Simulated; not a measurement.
# Rh(111) / 3 layers Tc(0001) / Rh(111): conductance against the span of the density's k-mesh

Aim: how far does the span of the density's k-mesh move the conductance of Rh(111) / 3 layers Tc(0001) / Rh(111), and what does each rung cost?

Main program and level: unnamed code; plane-wave DFT, PBE, PAW files; ballistic transport by layer matching (Landauer), zero bias.

**1. Set-up**

The cell holds 11 atoms: 8 Rh and 3 Tc. Cell: a = 2.689 Å, b = 2.689 Å, c = 24.414 Å, α = 90.0°, β = 90.0°, γ = 120.0°. It derives from Rh and Tc. Regions: lead, 8 atoms (8 Rh); films, 3 atoms (3 Tc). The structure is stacked along c, and the current runs across the ab planes.

As a file:

```cif
data_structure
_symmetry_space_group_name_H-M 'P 1'
_symmetry_Int_Tables_number 1
_cell_length_a 2.6892
_cell_length_b 2.6892
_cell_length_c 24.4144
_cell_angle_alpha 90.000
_cell_angle_beta 90.000
_cell_angle_gamma 120.000
_cell_volume 152.90
loop_
_atom_site_label
_atom_site_type_symbol
_atom_site_fract_x
_atom_site_fract_y
_atom_site_fract_z
_atom_site_occupancy
Rh1 Rh 0.00000 0.00000 0.04497 1
Rh2 Rh 0.33333 0.66667 0.13490 1
Rh3 Rh 0.66667 0.33333 0.22484 1
Rh4 Rh 0.00000 0.00000 0.31477 1
Tc5 Tc 0.33333 0.66667 0.40649 1
Tc6 Tc 0.66667 0.33333 0.50000 1
Tc7 Tc 0.33333 0.66667 0.59351 1
Rh8 Rh 0.66667 0.33333 0.68523 1
Rh9 Rh 0.00000 0.00000 0.77516 1
Rh10 Rh 0.33333 0.66667 0.86510 1
Rh11 Rh 0.66667 0.33333 0.95503 1
```

**2. Rung 1**

This rung of a ladder sets the span of the density's k-mesh to 8 Å, coarser than advised. Energies from -0.27 to 0.27 eV in steps of 0.036 eV cover the slope of the Fermi function at 300 K, so the program can form a conductance.

The input, input.yaml:

```yaml
crystal:
  lattice:
    - [2.6891977995, 0.0, 0.0]
    - [-1.3445988998, 2.3289136102, 0.0]
    - [0.0, 0.0, 24.4143714183]
  atoms:
    - { symbol: Rh, position: [0.0, 0.0, 0.0449677932] }
    - { symbol: Rh, position: [0.3333333333, 0.6666666667, 0.1349033795] }
    - { symbol: Rh, position: [0.6666666667, 0.3333333333, 0.2248389659] }
    - { symbol: Rh, position: [0.0, 0.0, 0.3147745522] }
    - { symbol: Tc, position: [0.3333333333, 0.6666666667, 0.4064948969] }
    - { symbol: Tc, position: [0.6666666667, 0.3333333333, 0.5] }
    - { symbol: Tc, position: [0.3333333333, 0.6666666667, 0.5935051031] }
    - { symbol: Rh, position: [0.6666666667, 0.3333333333, 0.6852254478] }
    - { symbol: Rh, position: [0.0, 0.0, 0.7751610341] }
    - { symbol: Rh, position: [0.3333333333, 0.6666666667, 0.8650966205] }
    - { symbol: Rh, position: [0.6666666667, 0.3333333333, 0.9550322068] }
kpoints:
  mp_grid: { grid: [4, 4, 1] }
hamiltonian:
  xc: pbe
scf:
  occupations: { method: fermi_dirac, width: 0.1 }
output:
  transmission:
    leads: [[0, 1]]
    kmesh: [20, 20]
    e_range: [-0.27, 0.27]
    de: 0.036
```

Command:

```
$ dft run input.yaml --threads 4 --pin off --max-ram 8192MiB --backend cpu --events-out ev --progress --plain --runs-dir out
```

Numbers of over 12 decimals in the logs are rounded to 6 here.

The program printed:

```text
Engine: dft, x86_64-unknown-linux-gnu
Pseudopotentials: kind: paw
Pseudopotential: Rh, paw, valence charge 17, recommended cutoff 420 eV (normal), Rh.paw
Pseudopotential: Tc, paw, valence charge 15, recommended cutoff 500 eV (normal), Tc.paw
Functional definition: PBE
  parameter kappa = 0.804
  parameter beta = 0.066725
  exchange = pbe_x(kappa = kappa, mu = beta*pi^2/3)
  correlation = pbe_c(beta = beta)
Crystal: 11 atoms, lattice volume = 152.905 Å³
Basis set: ecut = 500 eV, 3821 PW (Γ)
Bands: 109, of which v1, the nominal top of the filled ones, is band 91 counted from 1 (90 counted from 0)
Symmetry: 6 space group operations
Space group: P3m1 (ITA 156), of the structure as read, at distance tolerance 5.3e-5 Å
k-points: 4 of 16 (time reversal used)
Non-local potential: Rh, projectors of the file, l = 0: 3, l = 1: 2, l = 2: 2, l = 3: 1
Non-local potential: Tc, projectors of the file, l = 0: 3, l = 1: 3, l = 2: 2, l = 3: 2
PAW form: soft (Blöchl's): semilocal exchange-correlation on the pseudo side does not see the compensation charge
PAW one-centre angular grid: Rh, 590 points (default); XC on 64 Gauss nodes
PAW one-centre angular grid: Tc, 590 points (default); XC on 64 Gauss nodes
Initial density: superposition of atomic densities (chi_scale 0.1, normalization cell, long waves of neutral atoms (reshape's long-wave potential 18.11 eV rms, cloud 2.89 Å wide))
Initial wavefunctions: pseudopotential atomic-orbital guess
Functional: x = pbe(κ = 0.804, μ = 0.219515), c = pbe(β = 0.066725)
SCF iter   1: F=—  HF=-67465.081861 eV  |F-HF|=—  |Δ(HF+E_count)|=         —  Δρ=3.32e-1  dr2=3.42e3  ethr=3.10e-3  ⟨swp⟩=5.8  Hψ=1500  notcnv=0  defer=2
preconditioner: auto → Kerker (q_TF=auto, 2.806 Å⁻¹)  [metal: Δε(μ)=0.038 eV  Ē_g=6.149 eV  σ=0.100 eV  W_gap=0.09  n_scr=50 (ndim 8)  ℏωp=29.0 eV  f_vac=0.000  D(μ)=12.46/eV (n_scr^D=154)]
SCF iter   2: F=—  HF=-67425.733017 eV  |F-HF|=—  |Δ(HF+E_count)|=    3.93e1  Δρ=1.01e-1  dr2=5.39e2  ethr=3.10e-3  ⟨swp⟩=3.0  Hψ=898  notcnv=0  defer=3
SCF iter   3: F=—  HF=-67419.958277 eV  |F-HF|=—  |Δ(HF+E_count)|=    5.77e0  Δρ=5.11e-2  dr2=5.65e0  ethr=3.10e-3  ⟨swp⟩=2.5  Hψ=748  notcnv=0  defer=3
SCF iter   4: F=—  HF=-67419.314716 eV  |F-HF|=—  |Δ(HF+E_count)|=   6.44e-1  Δρ=1.93e-2  dr2=1.86e1  ethr=3.10e-3  ⟨swp⟩=2.8  Hψ=761  notcnv=0  defer=8  recentre
SCF iter   5: F=—  HF=-67419.260269 eV  |F-HF|=—  |Δ(HF+E_count)|=   5.44e-2  Δρ=2.24e-2  dr2=1.09e0  ethr=3.10e-3  ⟨swp⟩=1.8  Hψ=457  notcnv=0  defer=8
SCF iter   6: F=—  HF=-67419.078838 eV  |F-HF|=—  |Δ(HF+E_count)|=   1.81e-1  Δρ=5.71e-3  dr2=1.06e-1  ethr=6.02e-4  ⟨swp⟩=2.2  Hψ=667  notcnv=0  defer=8
SCF iter   7: F=—  HF=-67419.062033 eV  |F-HF|=—  |Δ(HF+E_count)|=   1.68e-2  Δρ=7.96e-4  dr2=4.10e-3  ethr=5.87e-5  ⟨swp⟩=2.0  Hψ=579  notcnv=0  defer=8
SCF iter   8: F=—  HF=-67419.061803 eV  |F-HF|=—  |Δ(HF+E_count)|=   2.29e-4  Δρ=2.52e-4  dr2=1.34e-3  ethr=2.26e-6  ⟨swp⟩=1.0  Hψ=445  notcnv=0  defer=8
SCF iter   9: F=—  HF=-67419.061786 eV  |F-HF|=—  |Δ(HF+E_count)|=   1.74e-5  Δρ=7.68e-5  dr2=1.67e-4  ethr=7.40e-7  ⟨swp⟩=1.0  Hψ=428  notcnv=0  defer=8
SCF iter  10: F=—  HF=-67419.061764 eV  |F-HF|=—  |Δ(HF+E_count)|=   2.20e-5  Δρ=1.91e-5  dr2=5.05e-6  ethr=9.25e-8  ⟨swp⟩=1.0  Hψ=428  notcnv=0  defer=8
SCF iter  11: F=—  HF=-67419.061975 eV  |F-HF|=—  |Δ(HF+E_count)|=   2.11e-4  Δρ=7.07e-6  dr2=2.69e-7  ethr=2.79e-9  ⟨swp⟩=1.2  Hψ=434  notcnv=0  defer=8
SCF iter  12: F=-67419.061974 eV  HF=-67419.061975 eV  |F-HF|=5.31e-8  |Δ(HF+E_count)|=   8.28e-9  Δρ=1.83e-6  dr2=5.53e-8  ethr=5.52e-11  ⟨swp⟩=6.0  Hψ=1060  notcnv=0
SCF 1 converged in 12 iterations: F = -67419.061974 eV  dr2 = 5.53e-8
  greatest PAW one-centre occupation: 1.000 electrons in one spin orbital (limit 2), on the Rh atom at site 7 (counted from 0), in its partial waves of l = 0
transmission: 196 of 1936 steps passed
transmission: 388 of 1936 steps passed
[...]
transmission: 1936 of 1936 steps passed
SCF converged after 12 iterations
Free energy (F): -67419.061974 eV
Harris-Foulkes:  -67419.061975 eV  (|F-HF|=5.31e-8)
Internal energy: -67418.771074 eV  (E = F + TS)
E sigma→0 (E₀):  -67418.916524 eV
Entropy (-TS):   -0.290900 eV (-26.445 meV/atom)
Fermi energy:    22.317453 eV
--- Per-component energies (eV) ---
  E_band       = -827.341858
  E_kinetic    = 6459.209459
  E_local      = -18062.003232  (includes V_loc(G=0)·N_el)
  E_nonlocal   = 3693.883464
  E_hartree    = 6363.731139
  E_xc         = -2495.762650
  E_vxc        = -3116.296908  (∫ρ·V_xc dr)
  E_paw        = -38529.774334  (= ΣΔE_a)
  E_vpaw       = -2529.589045  (= ΣTr[D̂ρ^β])
  E_aug_tail   = 0.005307  (compensation charges beyond the density's cutoff)
  E_ewald      = -24848.060227
  E_smearing   = -0.290900  (= −TS)
  E_closure    = -0.000000  (closes the sum)
  Σ components = -67419.061974   (vs F -67419.061974, Δ=0.00e0)
--- Band table (eV) ---
  k-point 0: bands = [... 87 lower, 21.3692, 21.3847, 21.3847, 21.5039, 21.5039, 21.6121, 21.6121, 21.8907, ... 14 higher]
  k-point 1: bands = [... 87 lower, 21.2738, 21.5135, 21.5159, 21.7547, 21.9323, 21.9641, 22.0459, 22.1934, ... 14 higher]
  k-point 2: bands = [... 87 lower, 23.1138, 23.1413, 23.1927, 23.2240, 23.3517, 23.3995, 23.4355, 23.6608, ... 14 higher]
  k-point 3: bands = [... 87 lower, 21.9463, 22.1910, 22.6263, 22.9136, 23.0615, 23.1083, 23.1551, 23.3705, ... 14 higher]
--- Transmission ---
  basis      : 61 plane waves across, 44 finite elements along
  points     : 44, standing for a mesh of 20 x 20
  filling    : by the input's occupations and mesh, since the crystals that have channels conduct as metals do. If one of these is a semiconductor, that mesh has misplaced its level
  energies   : 16 from -0.270000 to 0.270000 eV about the Fermi level, 0.036000 eV apart; the leads are filled to 0.000000 eV, and channels, transmission and decay are at 0.018000 eV
  crystal 0  : Rh1, at the sites [0, 1], period 2.1957 Å, over 17.57 Å; its Hamiltonian steps by up to 16.2 meV
    offset         : up to 0.0000 Å between an atom of the period and one for which it stands
    filled         : 113.2 meV under the level at which it is neutral
    channels       : 1.695000e0 a spin
    conductance    : 2.1212e15 S/m² at 300 K; may be off by some 0.0 % by where its bands' edges are placed, 6.7 % from the k-mesh, 1.9 % from the distance to neutral
    slowest decay  : 0.1478 /Å at (0.4000, 0.2000)
  junction   : crystal 0 to crystal 0, 0.70 to 22.92 Å
    transmission   : 6.632811e-1 a spin
    conductance    : 8.3000e14 S/m² at 300 K (7.4480e14 on every other point, 8.2779e14 on every other energy)
    error estimate : 0.3 % from the energy spacing and 3.8 % from band edges of the leads and from resonances (wavevectors taken as independent; lower de), 11.5 % from the k-mesh, 12.1 % from the steps of its leads' Hamiltonians or their offsets (lay more layers), 5.6 % from the distance to neutral
    resistance     : 7.3336e-4 Ω µm² beyond half of each lead's own
```

The job ended after 52 s (4 threads of Intel Xeon Platinum 8375C at 2.90GHz (Ice Lake), shared host; peak memory 0.63 GiB).

The run finished; it serves as a test, and its numbers are not taken as the result.

**3. Rung 2**

This rung of a ladder sets the span of the density's k-mesh to 12 Å, coarser than advised.

Changes to input.yaml since step 2:

```diff
@@ -18,3 +18,3 @@
 kpoints:
-  mp_grid: { grid: [4, 4, 1] }
+  mp_grid: { grid: [6, 6, 1] }
 hamiltonian:
```

The program printed:

```text
[...]
Crystal: 11 atoms, lattice volume = 152.905 Å³
Basis set: ecut = 500 eV, 3821 PW (Γ)
Bands: 109, of which v1, the nominal top of the filled ones, is band 91 counted from 1 (90 counted from 0)
Symmetry: 6 space group operations
[...]
k-points: 7 of 36 (time reversal used)
[...]
SCF iter   1: F=—  HF=-67465.312961 eV  |F-HF|=—  |Δ(HF+E_count)|=         —  Δρ=3.36e-1  dr2=3.86e3  ethr=3.10e-3  ⟨swp⟩=5.7  Hψ=2640  notcnv=0  defer=1
[...]
SCF iter  11: F=-67417.378085 eV  HF=-67417.378085 eV  |F-HF|=9.79e-9  |Δ(HF+E_count)|=   1.05e-9  Δρ=1.21e-6  dr2=1.08e-8  ethr=5.52e-11  ⟨swp⟩=5.6  Hψ=1847  notcnv=0
SCF 1 converged in 11 iterations: F = -67417.378085 eV  dr2 = 1.08e-8
[...]
transmission: 196 of 1936 steps passed
transmission: 388 of 1936 steps passed
[...]
transmission: 1936 of 1936 steps passed
SCF converged after 11 iterations
Free energy (F): -67417.378085 eV
[...]
Internal energy: -67416.952081 eV  (E = F + TS)
E sigma→0 (E₀):  -67417.165083 eV
Entropy (-TS):   -0.426004 eV (-38.728 meV/atom)
Fermi energy:    22.359251 eV
[...]
--- Band table (eV; the first three rows and the last of 7) ---
  k-point 0: bands = [... 87 lower, 21.3925, 21.4098, 21.4098, 21.5018, 21.5018, 21.5985, 21.5985, 21.8680, ... 14 higher]
  k-point 1: bands = [... 87 lower, 20.9404, 21.1941, 21.2788, 21.4552, 21.6111, 21.6429, 21.7593, 21.8068, ... 14 higher]
  k-point 2: bands = [... 87 lower, 22.1590, 22.2029, 22.2366, 22.3002, 22.3162, 22.4611, 22.5461, 22.6657, ... 14 higher]
  k-point 6: bands = [... 87 lower, 22.5194, 22.5239, 22.5280, 22.6245, 22.7659, 22.7762, 22.9290, 22.9736, ... 14 higher]
--- Transmission ---
  basis      : 61 plane waves across, 44 finite elements along
  points     : 44, standing for a mesh of 20 x 20
[...]
filled         : 95.1 meV under the level at which it is neutral
    channels       : 1.695000e0 a spin
[...]
slowest decay  : 0.1338 /Å at (0.4000, 0.2000)
  junction   : crystal 0 to crystal 0, 0.70 to 22.92 Å
    transmission   : 7.094440e-1 a spin
[...]
resistance     : 6.9516e-4 Ω µm² beyond half of each lead's own
```

It took 51 s on 4 threads; peak memory 0.76 GiB.

The run finished; it serves as a test, and its numbers are not taken as the result.

**4. Rung 3**

This rung of a ladder sets the span of the density's k-mesh to 18 Å.

Changes to input.yaml since step 3:

```diff
@@ -18,3 +18,3 @@
 kpoints:
-  mp_grid: { grid: [6, 6, 1] }
+  mp_grid: { grid: [8, 8, 1] }
 hamiltonian:
```

The program printed:

```text
[...]
Crystal: 11 atoms, lattice volume = 152.905 Å³
Basis set: ecut = 500 eV, 3821 PW (Γ)
Bands: 109, of which v1, the nominal top of the filled ones, is band 91 counted from 1 (90 counted from 0)
Symmetry: 6 space group operations
[...]
k-points: 10 of 64 (time reversal used)
[...]
SCF iter   1: F=—  HF=-67465.418140 eV  |F-HF|=—  |Δ(HF+E_count)|=         —  Δρ=3.37e-1  dr2=3.77e3  ethr=3.10e-3  ⟨swp⟩=5.8  Hψ=3770  notcnv=0  defer=2
[...]
SCF iter  11: F=-67417.494319 eV  HF=-67417.494319 eV  |F-HF|=2.59e-8  |Δ(HF+E_count)|=   2.30e-9  Δρ=2.24e-6  dr2=2.86e-8  ethr=5.52e-11  ⟨swp⟩=5.9  Hψ=2744  notcnv=0
SCF 1 converged in 11 iterations: F = -67417.494319 eV  dr2 = 2.86e-8
[...]
transmission: 196 of 1936 steps passed
transmission: 388 of 1936 steps passed
[...]
transmission: 1936 of 1936 steps passed
SCF converged after 11 iterations
Free energy (F): -67417.494319 eV
[...]
Internal energy: -67417.030246 eV  (E = F + TS)
E sigma→0 (E₀):  -67417.262283 eV
Entropy (-TS):   -0.464073 eV (-42.188 meV/atom)
Fermi energy:    22.433106 eV
[...]
--- Band table (eV; the first three rows and the last of 10) ---
  k-point 0: bands = [... 87 lower, 21.3793, 21.3906, 21.3906, 21.5049, 21.5049, 21.6121, 21.6121, 21.8888, ... 14 higher]
  k-point 1: bands = [... 87 lower, 21.1048, 21.2379, 21.3234, 21.3406, 21.4573, 21.5775, 21.6487, 21.8025, ... 14 higher]
  k-point 2: bands = [... 87 lower, 21.2641, 21.5000, 21.5145, 21.7449, 21.9422, 21.9730, 22.0679, 22.2072, ... 14 higher]
  k-point 9: bands = [... 87 lower, 22.4548, 22.4640, 22.6781, 22.7821, 22.9185, 22.9364, 23.0542, 23.1540, ... 14 higher]
--- Transmission ---
  basis      : 61 plane waves across, 44 finite elements along
  points     : 44, standing for a mesh of 20 x 20
[...]
filled         : 5.9 meV over the level at which it is neutral
    channels       : 1.770000e0 a spin
[...]
junction   : crystal 0 to crystal 0, 0.70 to 22.92 Å
    transmission   : 7.182676e-1 a spin
[...]
resistance     : 6.9079e-4 Ω µm² beyond half of each lead's own
```

It took 50 s on 4 threads; peak memory 0.78 GiB.

This step gave:

* free energy: -67417.4943 eV
* energy at zero smearing: -67417.2623 eV
* Fermi energy: 22.43 eV
* cell area: 6.263 Å²
* step of the lead's potential: 2.5 meV
* ballistic conductance of the lead: 2.18e15 S/m²
* estimated errors of the lead's conductance: 0.1, 5.4, 0.3 % (band edges, k-mesh, distance from neutral)
* lead conductance per cell: 1.759 G₀
* conductance of the junction: 8.69e14 S/m²
* junction conductance per cell: 0.7028 G₀
* estimated errors of the junction's conductance: 0.3, 0, 10.2, 1.5, 0.5 % (energy step, band edges, k-mesh, leads' steps, distance from neutral)
* area resistance that the stack adds (contact term taken off, spin by spin): 0.6908 fΩ m²

Per spin. The transmission, zone mean by energy, zero at the Fermi level:

| energy (eV) | transmission, zone mean |
| --- | --- |
| -0.270 | 0.723 |
| -0.234 | 0.715 |
| -0.198 | 0.714 |
| -0.162 | 0.697 |
| -0.126 | 0.670 |
| -0.090 | 0.665 |
| -0.054 | 0.662 |
| -0.018 | 0.698 |
| 0.018 | 0.718 |
| 0.054 | 0.731 |
| 0.090 | 0.755 |
| 0.126 | 0.740 |
| 0.162 | 0.721 |
| 0.198 | 0.731 |
| 0.234 | 0.767 |
| 0.270 | 0.758 |

The lead's potential steps by 2.5 meV from period to period, small in itself. The program estimates the junction's conductance to 10 % from the k-mesh, 0.5 % from the leads' distance from neutral and 1.5 % from their steps.

**5. Rung 4**

This rung of a ladder sets the span of the density's k-mesh to 27 Å.

Changes to input.yaml since step 4:

```diff
@@ -18,3 +18,3 @@
 kpoints:
-  mp_grid: { grid: [8, 8, 1] }
+  mp_grid: { grid: [12, 12, 1] }
 hamiltonian:
```

The program printed:

```text
[...]
Crystal: 11 atoms, lattice volume = 152.905 Å³
Basis set: ecut = 500 eV, 3821 PW (Γ)
Bands: 109, of which v1, the nominal top of the filled ones, is band 91 counted from 1 (90 counted from 0)
Symmetry: 6 space group operations
[...]
k-points: 19 of 144 (time reversal used)
[...]
--- Transmission ---
  basis      : 61 plane waves across, 44 finite elements along
  points     : 44, standing for a mesh of 20 x 20
[...]
filled         : 4.9 meV under the level at which it is neutral
    channels       : 1.770000e0 a spin
[...]
junction   : crystal 0 to crystal 0, 0.70 to 22.92 Å
    transmission   : 7.260294e-1 a spin
[...]
resistance     : 6.8178e-4 Ω µm² beyond half of each lead's own
[key lines of the parts left out:]
SCF converged after 11 iterations
Free energy (F): -67417.555981 eV
Fermi energy:    22.414636 eV
```

Run time: 59 s. Hardware: 4 threads; peak memory 0.91 GiB; 3.4 min of CPU time.

This step gave:

```yaml
free_energy: -67417.5560 eV
energy_at_zero_smearing: -67417.3402 eV
fermi_energy: 22.41 eV
step_of_the_lead_s_potential: 5.8 meV
ballistic_conductance_of_the_lead: 2.16e15 S/m²
estimated_errors_of_the_lead_s_conductance: 0, 5.5, 0.3 % (band edges, k-mesh, distance from neutral)
lead_conductance_per_cell: 1.745 G₀
conductance_of_the_junction: 8.73e14 S/m²
junction_conductance_per_cell: 0.7059 G₀
estimated_errors_of_the_junction_s_conductance: 0.2, 0, 10.1, 3.7, 0.4 % (energy step, band edges, k-mesh, leads' steps, distance from neutral)
area_resistance_that_the_stack_adds_contact_term_taken_off_spin_by_spin: 0.6818 fΩ m²
```

Per spin. The transmission, zone mean by energy, zero at the Fermi level:

| energy (eV) | transmission, zone mean |
| --- | --- |
| -0.270 | 0.721 |
| -0.234 | 0.720 |
| -0.198 | 0.703 |
| -0.162 | 0.698 |
| -0.126 | 0.670 |
| -0.090 | 0.666 |
| -0.054 | 0.668 |
| -0.018 | 0.680 |
| 0.018 | 0.726 |
| 0.054 | 0.739 |
| 0.090 | 0.753 |
| 0.126 | 0.766 |
| 0.162 | 0.731 |
| 0.198 | 0.725 |
| 0.234 | 0.761 |
| 0.270 | 0.771 |

The conductance of the junction is 8.7e14 S/m², 0.44 % over the 8.7e14 S/m² of the last finished run, within the error estimates, leads' steps apart, of 10 and 10 %.

[end of part 1 of 2]

[Logs are printed without paths, hosts, clocks, repeated set-up lines and the standing remarks that a program may print on its own settings, such as how far it seeks lower states.]

[Hosts, paths, dates, database ids (printed as entryN), source tags and the programs' standing remarks are cut or masked in the printed files.]
